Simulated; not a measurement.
# SiC/Be2C/TiB2: a contact from a semiconductor to a metal, part 2 of 5

Aim: where the metal's Fermi level sits in the semiconductor's gap in SiC/Be2C/TiB2, and what the stack passes. The semiconductor is SiC zinc blende(111), undoped, with its far face capped by hydrogen, and the metal is TiB2 AlB2(0001), with Be2C fluorite(111) between them (whole trilayers). After relaxation the nearest pair at the metal is Ti–Be at 2.44 Å, at a slant. The common net has a side of 3.062 Å, which strains the semiconductor by -1.1 %, the layer between by +0.0 % and the metal by +1.1 %, against typed lattice constants near PBE's. The first steps treat the bulk crystals alone.

PBE DFT, plane waves, PAW files (the session's first sound run).

So far: Set-up; The strained electrode, 6 atoms, electrode SiC zinc blende(111).

### Step 3. The strained electrode, 3 atoms, electrode TiB2 AlB2(0001)

System of this step: TiB2. The structure is hexagonal, space group P6/mmm (No. 191). Conventional cell: a = 3.062 Å, b = 3.062 Å, c = 3.206 Å, α = 90.00°, β = 90.00°, γ = 120.00°. Nearest to Ti lie 12 B at 2.39 Å. B has 3 B at 1.77 Å and 6 Ti at 2.39 Å nearest. Farther neighbours are not listed.

The electrode is held to the junction's net and relaxed along the normal; its spacing is used for the ideal lead layers.

Contents of input.yaml:

```yaml
crystal:
  lattice:
    - [3.062, 0.0, 0.0]
    - [-1.531, 2.6517697864, 0.0]
    - [0.0, 0.0, 3.2061214521]
  atoms:
    - { symbol: Ti, position: [0.0, 0.0, 0.0] }
    - { symbol: B, position: [0.3333333333, 0.6666666667, 0.5] }
    - { symbol: B, position: [0.6666666667, 0.3333333333, 0.5] }
kpoints:
  mp_grid: { grid: [12, 12, 10] }
scf:
  occupations: { method: fermi_dirac, width: 0.1 }
  max_iter: 150
hamiltonian:
  xc: pbe
relax:
  f_tol: 0.01
  max_steps: 40
  cell: { fix: [a, b, angles] }
```

Command:

```
dft run input.yaml --threads 4 --pin off --max-ram 16384MiB --backend cpu --events-out ev --progress --plain --runs-dir out
```

Numbers of over 12 decimals in the logs are rounded to 6 here.

Log:

```text
[...]
Crystal: 3 atoms, lattice volume = 26.033 Å³
Basis set: ecut = 420 eV, 503 PW (Γ), exchange–correlation on 48×48×48 points (8 copies of the dense FFT grid, shifted against one another)
Bands: 13, of which v1, the nominal top of the filled ones, is band 9 counted from 1 (8 counted from 0)
Symmetry: 24 space group operations
[...]
k-points: 114 of 1440
[...]
SCF iter   1: F=—  HF=-2814.691070 eV  |F-HF|=—  |Δ(HF+E_count)|=         —  Δρ=3.12e-3  dr2=2.05e-3  ethr=1.77e-3  ⟨swp⟩=4.4  Hψ=7262  notcnv=0
[...]
SCF iter   6: F=-2814.690318 eV  HF=-2814.690318 eV  |F-HF|=1.09e-11  |Δ(HF+E_count)|=  2.34e-10  Δρ=5.51e-7  dr2=5.30e-11  ethr=1.69e-11  ⟨swp⟩=1.7  Hψ=4318  notcnv=0
SCF 1 converged in 6 iterations: F = -2814.690318 eV  dr2 = 5.30e-11
[...]
relax step   1: F+E_penalty+E_count = -2814.69031819 eV  Δ(F+E_penalty+E_count) = +0.000e0 eV  max|allowed force component| = 2.405e-16 eV/Å  Δτ_max = 0.0000 Å  P = -3.967 GPa  Ω = 26.033 Å³  fix = [a, b, alpha, beta, gamma]  reactions: a -6.226, b -6.226 GPa  (6 SCF iters, dr2 threshold 1.00e-7 eV, accepted)
Crystal: 3 atoms, lattice volume = 26.066 Å³
[...]
SCF iter   6: F=-2814.690331 eV  HF=-2814.690331 eV  |F-HF|=9.09e-13  |Δ(HF+E_count)|=  9.09e-13  Δρ=2.87e-8  dr2=1.60e-13  ethr=1.00e-12  ⟨swp⟩=1.0  Hψ=3420  notcnv=0
SCF 2 converged in 6 iterations: F = -2814.690331 eV  dr2 = 1.60e-13
relax step   2: F+E_penalty+E_count = -2814.69033144 eV  Δ(F+E_penalty+E_count) = -1.325e-5 eV  max|allowed force component| = 1.850e-17 eV/Å  Δτ_max = 0.0000 Å  P = -4.238 GPa  Ω = 26.066 Å³  energy of the carried Pulay correction = -4.272e-5 eV  fix = [a, b, alpha, beta, gamma]  reactions: a -6.348, b -6.348 GPa  (6 SCF iters, dr2 threshold 3.00e-7 eV, accepted)
[...]
SCF iter   7: F=-2814.690372 eV  HF=-2814.690372 eV  |F-HF|=9.09e-13  |Δ(HF+E_count)|=  4.55e-13  Δρ=5.77e-10  dr2=1.59e-17  ethr=1.00e-12  ⟨swp⟩=1.2  Hψ=3450  notcnv=0
SCF 3 converged in 7 iterations: F = -2814.690372 eV  dr2 = 1.59e-17
relax step   3: F+E_penalty+E_count = -2814.69037224 eV  Δ(F+E_penalty+E_count) = -4.080e-5 eV  max|allowed force component| = 2.467e-17 eV/Å  Δτ_max = 0.0000 Å  P = -4.236 GPa  Ω = 26.066 Å³  fix = [a, b, alpha, beta, gamma]  reactions: a -6.347, b -6.347 GPa  stress off target by 1.50e-2 GPa on what of the cell is left free  SCF on the basis re-selected at this cell (its energy is not comparable with the rows above)  (7 SCF iters)
basis re-selected at this cell: Δ(F+E_penalty+E_count) = -4.080e-5 eV, ΔP = +0.002 GPa vs the last step (what re-selecting the basis moved, of the pressure what is left beyond the Pulay correction that the steps carried, after the strain that the cell walked since its last selection, with what the two solves' SCF thresholds leave and, on support functions, any second-order correction that the steps lacked; it is no m [...]
SCF converged after 7 iterations
Free energy (F): -2814.690372 eV
[...]
Internal energy: -2814.677511 eV  (E = F + TS)
E sigma→0 (E₀):  -2814.683942 eV
Entropy (-TS):   -0.012861 eV (-4.287 meV/atom)
Fermi energy:    14.920712 eV
[...]
--- Stress (GPa, compression-positive) ---
       -6.346705       0.000000      -0.000000
        0.000000      -6.346705       0.000000
       -0.000000       0.000000      -0.015035
  P = ⅓ Tr σ = -4.2361 GPa (-42.361 kbar)
--- Relaxed structure (2 steps of the walk, 2 accepted, 1 SCFs on fresh bases) ---
[...]
cell:  # Å, volume = 26.0665 Å³
    - [3.062000, 0, 0]
    - [-1.531000, 2.651770, 0]
    - [0, 0, 3.210266]
  atoms:
    - { symbol: Ti, position: [0, 0, 0.0] }
    - { symbol: B, position: [0.333333, 0.666667, 0.500000] }
    - { symbol: B, position: [0.666667, 0.333333, 0.500000] }
```

Wall time 1.7 s (4 threads of Arm Neoverse V2, shared host); peak memory 0.35 GiB; 5.7 s of CPU time.

Relaxation path:

```
step  energy less that of the first step (eV)  largest force component (eV/Å)  pressure (GPa)  volume (Å³)
   1                                   0.0000                          0.0000           -3.97        26.03
   2                                   0.0000                          0.0000           -4.24        26.07
  3*                                  -0.0001                          0.0000           -4.24        26.07
```

Relaxation steps marked * repeat the geometry before them on a plane-wave basis chosen anew for their cell, so energy and pressure can jump there.

The run keeps the 24 symmetry operations that it works with, so distortions that break them were not tested.

```
conventional cell, symmetrised  before  after  change
                         a (Å)   3.062  3.062  +0.0 %
                         b (Å)   3.062  3.062  +0.0 %
                         c (Å)   3.206  3.210  +0.1 %
              volume (Å³/atom)    8.68   8.69  +0.1 %
```

The relaxed structure:

```xyz
3
Lattice="3.0620 0.0000 0.0000 -1.5310 2.6518 0.0000 0.0000 0.0000 3.2103" Properties=species:S:1:pos:R:3 pbc="T T T"
Ti    0.0000    0.0000    0.0000
B     0.0000    1.7678    1.6051
B     1.5310    0.8839    1.6051
```

Numbers from this step:

```yaml
free_energy: -2814.6904 eV
fermi_energy: 14.92 eV
pressure: -4.236 GPa
```

The cell grew by 0.1 % in volume.

### Step 4. Relaxing the interfaces

System of this step: SiC/Be2C/TiB2. The cell holds 23 atoms: 6 C, 3 Si, 6 Be, 3 Ti, 4 B and 1 H. Cell: a = 3.062 Å, b = 3.062 Å, c = 37.487 Å, α = 90.0°, β = 90.0°, γ = 120.0°. Vacuum lies along c.

The bonds at the contact set its dipole, and with it the barrier heights, so the interface is relaxed first in a short slab. The dipole correction removes the field between the unlike outer faces.

Contents of input.yaml:

```yaml
crystal:
  lattice:
    - [3.062, 0.0, 0.0]
    - [-1.531, 2.6517697864, 0.0]
    - [0.0, 0.0, 37.4868972713]
  atoms:
    - { symbol: C, position: [0.0, 0.0, 0.2134078994] }
    - { symbol: Si, position: [0.33333333, 0.66666667, 0.2304063143] }
    - { symbol: C, position: [0.33333333, 0.66666667, 0.281401559] }
    - { symbol: Si, position: [0.66666667, 0.33333333, 0.2983999739] }
    - { symbol: C, position: [0.66666667, 0.33333333, 0.3493952186] }
    - { symbol: Si, position: [0.0, 0.0, 0.3663936335] }
    - { symbol: Be, position: [0.33333333, 0.66666667, 0.3976070315] }
    - { symbol: C, position: [0.66666667, 0.33333333, 0.4142781668] }
    - { symbol: Be, position: [0.0, 0.0, 0.4309493022] }
    - { symbol: Be, position: [0.66666667, 0.33333333, 0.464291573] }
    - { symbol: C, position: [0.0, 0.0, 0.4809627084] }
    - { symbol: Be, position: [0.33333333, 0.66666667, 0.4976338438] }
    - { symbol: Be, position: [0.0, 0.0, 0.5309761146] }
    - { symbol: C, position: [0.33333333, 0.66666667, 0.54764725] }
    - { symbol: Be, position: [0.66666667, 0.33333333, 0.5643183854] }
    - { symbol: Ti, position: [0.0, 0.0, 0.6155391896] }
    - { symbol: B, position: [0.33333333, 0.66666667, 0.6583024174] }
    - { symbol: B, position: [0.66666667, 0.33333333, 0.6583024174] }
    - { symbol: Ti, position: [0.0, 0.0, 0.7010656451] }
    - { symbol: B, position: [0.33333333, 0.66666667, 0.7438288729] }
    - { symbol: B, position: [0.66666667, 0.33333333, 0.7438288729] }
    - { symbol: Ti, position: [0.0, 0.0, 0.7865921006] }
    - { symbol: H, position: [0.0, 0.0, 0.1840643132] }
kpoints:
  mp_grid: { grid: [8, 8, 1] }
scf:
  occupations: { method: fermi_dirac, width: 0.1 }
  max_iter: 150
hamiltonian:
  xc: pbe
efield:
  axis: 3
  dipole_correction: true
relax:
  f_tol: 0.04
  max_steps: 60
output:
  forces: true
```

Log:

```text
[...]
Crystal: 23 atoms, lattice volume = 304.383 Å³
Basis set: ecut = 420 eV, 5933 PW (Γ), exchange–correlation on 48×48×512 points (8 copies of the dense FFT grid, shifted against one another)
Bands: 72, of which v1, the nominal top of the filled ones, is band 49 counted from 1 (48 counted from 0)
Symmetry: 6 space group operations
[...]
k-points: 10 of 64 (time reversal used)
[...]
SCF iter   1: F=—  HF=-12111.069825 eV  |F-HF|=—  |Δ(HF+E_count)|=         —  Δρ=1.10e-2  dr2=2.49e1  ethr=1.77e-3  p=-0.093 e·Å  D=-5.52e-2 V/Å  ΔV_dip=2.07 eV  dr2_dipole=1.38e1  V_vac-E_F(+/−)=4.62/2.55 eV  ⟨swp⟩=11.0  Hψ=4627  notcnv=0  defer=25
efield: sawtooth ramp at fractional position 0.9353 (placed from the atoms, in the widest stretch of the axis that holds none; the zero of the levels goes with the place), width 0.1000; the density the first Hamiltonian is built on has a dipole p = -0.093 e·Å; the dipole correction subtracts the counter field D = -5.52e-2 V/Å, which shifts the + side's vacuum level by +2.07 eV against the − side's; the planar-averaged density in the ramp window peaks in size at 5.6e-5 e/Å³
[...]
SCF iter   2: F=—  HF=-12110.983084 eV  |F-HF|=—  |Δ(HF+E_count)|=   8.67e-2  Δρ=1.10e-2  dr2=4.20e0  ethr=1.77e-3  p=0.033 e·Å  D=1.93e-2 V/Å  ΔV_dip=-0.72 eV  dr2_dipole=2.73e0  V_vac-E_F(+/−)=4.62/5.34 eV  ⟨swp⟩=4.2  Hψ=1293  notcnv=0  defer=56
[...]
SCF iter  14: F=-12110.717573 eV  HF=-12110.717592 eV  |F-HF|=1.90e-5  |Δ(HF+E_count)|=   1.19e-5  Δρ=3.73e-5  dr2=2.20e-5  ethr=4.12e-8  p=-0.062 e·Å  D=-3.69e-2 V/Å  ΔV_dip=1.38 eV  dr2_dipole=2.00e-10  V_vac-E_F(+/−)=4.58/3.19 eV  ⟨swp⟩=4.0  Hψ=2793  notcnv=0
WARN: efield: at this solve's end the planar-averaged density reaches 5.73e-5 e/Å³ inside the ramp window [0.9087, 0.0620] (bound 1e-5 e/Å³); the window's nearer edge stands 4.58 Å from this solve's nearest atom along the axis. Its work functions, free energy, forces, stress, dipole, levels and responses can be off, and this figure does not tell by how much. A short vacuum, a low `basis.ecutwfc` or `basis.ecutrho_ratio` and negative occupations (`scf.occupations.method`) can put density there. See the manual's quickstart, § The vacuum guard
SCF 1 converged in 14 iterations: F = -12110.717573 eV  dr2 = 2.20e-5
[...]
relax step   1: F+E_penalty+E_count = -12110.71757260 eV  Δ(F+E_penalty+E_count) = +0.000e0 eV  max|allowed force component| = 4.415e0 eV/Å  Δτ_max = 0.0000 Å  (14 SCF iters, dr2 threshold 4.00e-5 eV, accepted)
[...]
SCF iter   1: F=—  HF=-12112.973399 eV  |F-HF|=—  |Δ(HF+E_count)|=         —  Δρ=1.64e-2  dr2=3.49e0  ethr=3.10e-3  p=-0.062 e·Å  D=-3.69e-2 V/Å  ΔV_dip=1.38 eV  dr2_dipole=2.33e0  V_vac-E_F(+/−)=4.64/3.26 eV  ⟨swp⟩=5.1  Hψ=2538  notcnv=0  defer=27
efield: sawtooth ramp at fractional position 0.9353 (handed on by an earlier solve), width 0.1000; the density the first Hamiltonian is built on has a dipole p = -0.062 e·Å; the dipole correction subtracts the counter field D = -3.69e-2 V/Å, which shifts the + side's vacuum level by +1.38 eV against the − side's; the planar-averaged density in the ramp window peaks in size at 4.6e-5 e/Å³
[...]
SCF iter   2: F=—  HF=-12112.748149 eV  |F-HF|=—  |Δ(HF+E_count)|=   2.25e-1  Δρ=7.85e-3  dr2=4.91e-1  ethr=3.10e-3  p=-0.045 e·Å  D=-2.67e-2 V/Å  ΔV_dip=1.00 eV  dr2_dipole=5.91e-2  V_vac-E_F(+/−)=4.54/3.54 eV  ⟨swp⟩=2.5  Hψ=1313  notcnv=0  defer=64
[...]
SCF iter   7: F=-12112.655990 eV  HF=-12112.656014 eV  |F-HF|=2.40e-5  |Δ(HF+E_count)|=   2.70e-6  Δρ=4.13e-5  dr2=2.79e-5  ethr=1.03e-7  p=-0.064 e·Å  D=-3.81e-2 V/Å  ΔV_dip=1.43 eV  dr2_dipole=1.22e-6  V_vac-E_F(+/−)=4.59/3.16 eV  ⟨swp⟩=4.0  Hψ=2615  notcnv=0
[...]
SCF 2 converged in 7 iterations: F = -12112.655990 eV  dr2 = 2.79e-5
relax step   2: F+E_penalty+E_count = -12112.65599018 eV  Δ(F+E_penalty+E_count) = -1.938e0 eV  max|allowed force component| = 3.359e0 eV/Å  Δτ_max = 0.1954 Å  (7 SCF iters, dr2 threshold 1.00e-4 eV, accepted)
[...]
SCF iter   7: F=-12113.725038 eV  HF=-12113.725110 eV  |F-HF|=7.24e-5  |Δ(HF+E_count)|=   7.66e-6  Δρ=8.89e-5  dr2=7.53e-5  ethr=1.03e-7  p=-0.061 e·Å  D=-3.61e-2 V/Å  ΔV_dip=1.35 eV  dr2_dipole=6.25e-6  V_vac-E_F(+/−)=4.60/3.25 eV  ⟨swp⟩=4.7  Hψ=2750  notcnv=0
[...]
SCF 3 converged in 7 iterations: F = -12113.725038 eV  dr2 = 7.53e-5
relax step   3: F+E_penalty+E_count = -12113.72503789 eV  Δ(F+E_penalty+E_count) = -1.069e0 eV  max|allowed force component| = 1.487e0 eV/Å  Δτ_max = 0.1969 Å  (7 SCF iters, dr2 threshold 1.00e-4 eV, accepted)
[...]
relax step   4: F+E_penalty+E_count = -12114.13553843 eV  Δ(F+E_penalty+E_count) = -4.105e-1 eV  max|allowed force component| = 7.613e-1 eV/Å  Δτ_max = 0.1905 Å  (8 SCF iters, dr2 threshold 1.00e-4 eV, accepted)
[...]
relax step   5: F+E_penalty+E_count = -12114.26406777 eV  Δ(F+E_penalty+E_count) = -1.285e-1 eV  max|allowed force component| = 2.656e-1 eV/Å  Δτ_max = 0.2000 Å  (7 SCF iters, dr2 threshold 1.00e-4 eV, accepted)
[...]
relax step   6: F+E_penalty+E_count = -12114.28662970 eV  Δ(F+E_penalty+E_count) = -2.256e-2 eV  max|allowed force component| = 2.131e-1 eV/Å  Δτ_max = 0.0772 Å  (8 SCF iters, dr2 threshold 8.59e-6 eV, accepted)
[...]
relax step   7: F+E_penalty+E_count = -12114.29459794 eV  Δ(F+E_penalty+E_count) = -7.968e-3 eV  max|allowed force component| = 8.394e-2 eV/Å  Δτ_max = 0.0422 Å  (7 SCF iters, dr2 threshold 5.53e-6 eV, accepted)
[...]
relax step   8: F+E_penalty+E_count = -12114.29469447 eV  Δ(F+E_penalty+E_count) = -9.653e-5 eV  max|allowed force component| = 9.351e-2 eV/Å  Δτ_max = 0.0264 Å  (8 SCF iters, accepted)
SCF iter   1: F=—  HF=-12114.296332 eV  |F-HF|=—  |Δ(HF+E_count)|=         —  Δρ=5.82e-4  dr2=6.76e-3  ethr=7.01e-5  p=-0.069 e·Å  D=-4.09e-2 V/Å  ΔV_dip=1.53 eV  dr2_dipole=1.14e-4  V_vac-E_F(+/−)=4.59/3.06 eV  ⟨swp⟩=2.1  Hψ=1306  notcnv=0  defer=73
[...]
SCF iter   8: F=-12114.295818 eV  HF=-12114.295818 eV  |F-HF|=4.96e-8  |Δ(HF+E_count)|=   1.89e-8  Δρ=1.85e-6  dr2=5.34e-8  ethr=1.03e-10  p=-0.069 e·Å  D=-4.08e-2 V/Å  ΔV_dip=1.53 eV  dr2_dipole=1.85e-8  V_vac-E_F(+/−)=4.59/3.07 eV  ⟨swp⟩=5.0  Hψ=2416  notcnv=0
[...]
SCF 9 converged in 8 iterations: F = -12114.295818 eV  dr2 = 5.34e-8
relax step   9: F+E_penalty+E_count = -12114.29581802 eV  Δ(F+E_penalty+E_count) = -1.124e-3 eV  max|allowed force component| = 3.318e-2 eV/Å  Δτ_max = 0.0071 Å  (8 SCF iters, accepted)
SCF converged after 8 iterations
Free energy (F): -12114.295818 eV
[...]
Internal energy: -12114.072319 eV  (E = F + TS)
E sigma→0 (E₀):  -12114.184068 eV
Entropy (-TS):   -0.223499 eV (-9.717 meV/atom)
Fermi energy:    6.179117 eV
Dipole field:    D = -0.040631 V/Å  (p = -0.068347 e·Å, saw-weighted, corrected)
Work function:   Φ+ = 4.5913 eV   Φ− = 3.0690 eV
Levels:          The Fermi level and band energies are counted from a zero that moves with the ramp; work functions are not
Vacuum region:   at the solve's end the planar-averaged density reaches 6.10e-5 e/Å³ inside the ramp window [0.9087, 0.0620] (bound 1e-5 e/Å³)
[...]
--- Forces (eV/Å), atoms counted from 1 ---
  atom   1  C      0.00000000    -0.00000000    -0.00605730
  atom   2  Si    -0.00000000     0.00000000     0.00432270
  atom   3  C      0.00000000    -0.00000000    -0.00500019
  atom   4  Si     0.00000000     0.00000000     0.00564058
  atom   5  C      0.00000000    -0.00000000     0.01234577
  atom   6  Si     0.00000000     0.00000000    -0.02453255
  atom   7  Be     0.00000000    -0.00000000     0.00852768
  atom   8  C      0.00000000     0.00000000     0.02499268
  atom   9  Be    -0.00000000     0.00000000    -0.01088680
  atom  10  Be    -0.00000000    -0.00000000    -0.01424332
  atom  11  C     -0.00000000     0.00000000     0.03317872
  atom  12  Be     0.00000000     0.00000000    -0.00947073
  atom  13  Be     0.00000000    -0.00000000    -0.01137401
  atom  14  C      0.00000000     0.00000000    -0.00855212
  atom  15  Be     0.00000000     0.00000000    -0.00635086
  atom  16  Ti     0.00000000    -0.00000000     0.00583754
  atom  17  B      0.00000000    -0.00000000     0.00234552
  atom  18  B     -0.00000000     0.00000000    -0.00958997
  atom  19  Ti     0.00000000     0.00000000     0.00107286
  atom  20  B      0.00000000    -0.00000000     0.00938016
  atom  21  B      0.00000000     0.00000000    -0.00528994
  atom  22  Ti     0.00000000     0.00000000    -0.00222019
  atom  23  H      0.00000000     0.00000000     0.00600282
  max |Σ_I F_I| component: 7.90e-5 eV/Å
--- Relaxed structure (9 steps of the walk, 9 accepted, 0 SCFs on fresh bases) ---
  F+E_penalty+E_count = -12114.29581802 eV   max|allowed force component| = 3.318e-2 eV/Å
  atoms:
    - { symbol: C, position: [-2.6110457283332824e-17, 0, 0.196771] }
    - { symbol: Si, position: [0.333333, 0.666667, 0.212901] }
    - { symbol: C, position: [0.333333, 0.666667, 0.263434] }
    - { symbol: Si, position: [0.666667, 0.333333, 0.280458] }
    - { symbol: C, position: [0.666667, 0.333333, 0.331064] }
    - { symbol: Si, position: [-2.8799225261024476e-17, 0, 0.348044] }
    - { symbol: Be, position: [0.333333, 0.666667, 0.408506] }
    - { symbol: C, position: [0.666667, 0.333333, 0.427133] }
    - { symbol: Be, position: [1.2597437983956403e-17, 0, 0.438976] }
    - { symbol: Be, position: [0.666667, 0.333333, 0.475668] }
    - { symbol: C, position: [2.2625970337446717e-17, 0, 0.495379] }
    - { symbol: Be, position: [0.333333, 0.666667, 0.508172] }
    - { symbol: Be, position: [2.0262142338441676e-17, 0, 0.543886] }
    - { symbol: C, position: [0.333333, 0.666667, 0.565450] }
    - { symbol: Be, position: [0.666667, 0.333333, 0.573682] }
    - { symbol: Ti, position: [4.648949397460646e-18, 0, 0.618501] }
    - { symbol: B, position: [0.333333, 0.666667, 0.660108] }
    - { symbol: B, position: [0.666667, 0.333333, 0.660806] }
    - { symbol: Ti, position: [3.3008093745055707e-18, 0, 0.703169] }
    - { symbol: B, position: [0.333333, 0.666667, 0.746348] }
    - { symbol: B, position: [0.666667, 0.333333, 0.746648] }
    - { symbol: Ti, position: [9.502646185152302e-19, 0, 0.787198] }
    - { symbol: H, position: [-2.6324851147163837e-17, 0, 0.167291] }
```

Elapsed: 44 s, on 4 threads; peak memory 0.9 GiB.

The steps of the relaxation:

```
step  energy less that of the first step (eV)  largest force component (eV/Å)
   1                                   0.0000                          4.4150
   2                                  -1.9384                          3.3586
   3                                  -3.0075                          1.4868
   4                                  -3.4180                          0.7613
   5                                  -3.5465                          0.2656
   6                                  -3.5691                          0.2131
   7                                  -3.5770                          0.0839
   8                                  -3.5771                          0.0935
   9                                  -3.5782                          0.0332
```

The run keeps the 6 symmetry operations that it works with, so distortions that break them were not tested.

The atoms that moved most (Å):

```
atom     dx     dy      dz  length
 Si6  0.000  0.000  -0.688   0.688
  C5  0.000  0.000  -0.687   0.687
  C3  0.000  0.000  -0.674   0.674
 Si4  0.000  0.000  -0.673   0.673
 C14  0.000  0.000   0.667   0.667
 Si2  0.000  0.000  -0.656   0.656
 H23  0.000  0.000  -0.629   0.629
  C1  0.000  0.000  -0.624   0.624
```

Final coordinates:

```cif
data_structure
_symmetry_space_group_name_H-M 'P 1'
_symmetry_Int_Tables_number 1
_cell_length_a 3.0620
_cell_length_b 3.0620
_cell_length_c 37.4869
_cell_angle_alpha 90.000
_cell_angle_beta 90.000
_cell_angle_gamma 120.000
_cell_volume 304.38
loop_
_atom_site_label
_atom_site_type_symbol
_atom_site_fract_x
_atom_site_fract_y
_atom_site_fract_z
_atom_site_occupancy
C1 C 0.00000 0.00000 0.19677 1
Si2 Si 0.33333 0.66667 0.21290 1
C3 C 0.33333 0.66667 0.26343 1
Si4 Si 0.66667 0.33333 0.28046 1
C5 C 0.66667 0.33333 0.33106 1
Si6 Si 0.00000 0.00000 0.34804 1
Be7 Be 0.33333 0.66667 0.40851 1
C8 C 0.66667 0.33333 0.42713 1
Be9 Be 0.00000 0.00000 0.43898 1
Be10 Be 0.66667 0.33333 0.47567 1
C11 C 0.00000 0.00000 0.49538 1
Be12 Be 0.33333 0.66667 0.50817 1
Be13 Be 0.00000 0.00000 0.54389 1
C14 C 0.33333 0.66667 0.56545 1
Be15 Be 0.66667 0.33333 0.57368 1
Ti16 Ti 0.00000 0.00000 0.61850 1
B17 B 0.33333 0.66667 0.66011 1
B18 B 0.66667 0.33333 0.66081 1
Ti19 Ti 0.00000 0.00000 0.70317 1
B20 B 0.33333 0.66667 0.74635 1
B21 B 0.66667 0.33333 0.74665 1
Ti22 Ti 0.00000 0.00000 0.78720 1
H23 H 0.00000 0.00000 0.16729 1
```

This step gave:

```
free energy  : -12114.2958 eV
Fermi energy : 6.179 eV
```

The largest force component on a free atom ends at 0.033 eV/Å. At one or more of this run's solves the program warned of density in the dipole ramp over its bound, where dipole, forces and levels can be off.

[end of part 2 of 5]

[Logs are printed without paths, hosts, clocks, repeated set-up lines and the standing remarks that a program may print on its own settings, such as how far it seeks lower states.]

[Hosts, paths, dates, database ids (printed as entryN), source tags and the programs' standing remarks are cut or masked in the printed files.]
